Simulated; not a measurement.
Records of electronic-structure calculations.

### Ti5FeAs: relaxing a made-up structure

It takes space group P4/mmm (No. 123, tetragonal). Conventional cell: a = 4.345 Å, b = 4.345 Å, c = 6.103 Å, α = 90.00°, β = 90.00°, γ = 90.00°. Nearest to As lie 10 Ti at 2.68 to 3.05 Å. Nearest to Fe lie 8 Ti at 2.63 Å. Ti has 8 Ti at 2.63 Å and 2 As at 3.05 Å and 4 Fe at 3.07 Å nearest. Nearest to Ti lie 2 Ti at 2.63 Å and 2 Fe at 2.63 Å and 2 As at 2.68 Å. Farther neighbours are not listed.

```
As Fe Ti
1.0
     4.34538    0.00000    0.00000
     0.00000    4.34538    0.00000
     0.00000    0.00000    6.10325
As Fe Ti
1 1 5
Direct
  0.00000 0.00000 0.50000
  0.50000 0.50000 0.00000
  0.00000 0.00000 0.00000
  0.50000 0.00000 0.75630
  0.50000 0.00000 0.24370
  0.00000 0.50000 0.75630
  0.00000 0.50000 0.24370
```

```
method               : DFT, PBE, plane-wave PAW, files of the set soft_1, scalar-relativistic, ferromagnetic start, cell and ions relaxed at zero pressure; PAW set soft_1
program              : unnamed code
settings             : cutoff 420 eV, 7×7×4 k-mesh, Fermi-Dirac occupations, smearing width 0.05 eV, collinear spin, PAW set soft 1, starting moments 0 3 1 1 1 1 1 μB
cost                 : 1 run, 3.3 min in all on 4 threads of Arm Neoverse V1, shared host (the runs of this entry)
notes                : In doubt: warnings of the run leave room for a lower electronic state, so energies may not be the lowest and differences between runs may mislead. The program’s warnings: earlier solves read negative, negative dielectric reading and seeded moment not kept.
space group, relaxed : P4/mmm
conventional cell    : a = 4.345, b = 4.345, c = 6.103 Å; α = 90.0°, β = 90.0°, γ = 90.0°
volume per atom      : 16.46 Å³ (guess 15.55)
total moment         : 0.00 μB in the cell of 7 atoms
```

Ti5FeAs relaxes to P4/mmm with a = 4.345, b = 4.345 and c = 6.103 Å. The guessed volume was 6 % too small.

[Logs are printed without paths, hosts, clocks, repeated set-up lines and the standing remarks that a program may print on its own settings, such as how far it seeks lower states.]

[Hosts, paths, dates, database ids (printed as entryN), source tags and the programs' standing remarks are cut or masked in the printed files.]
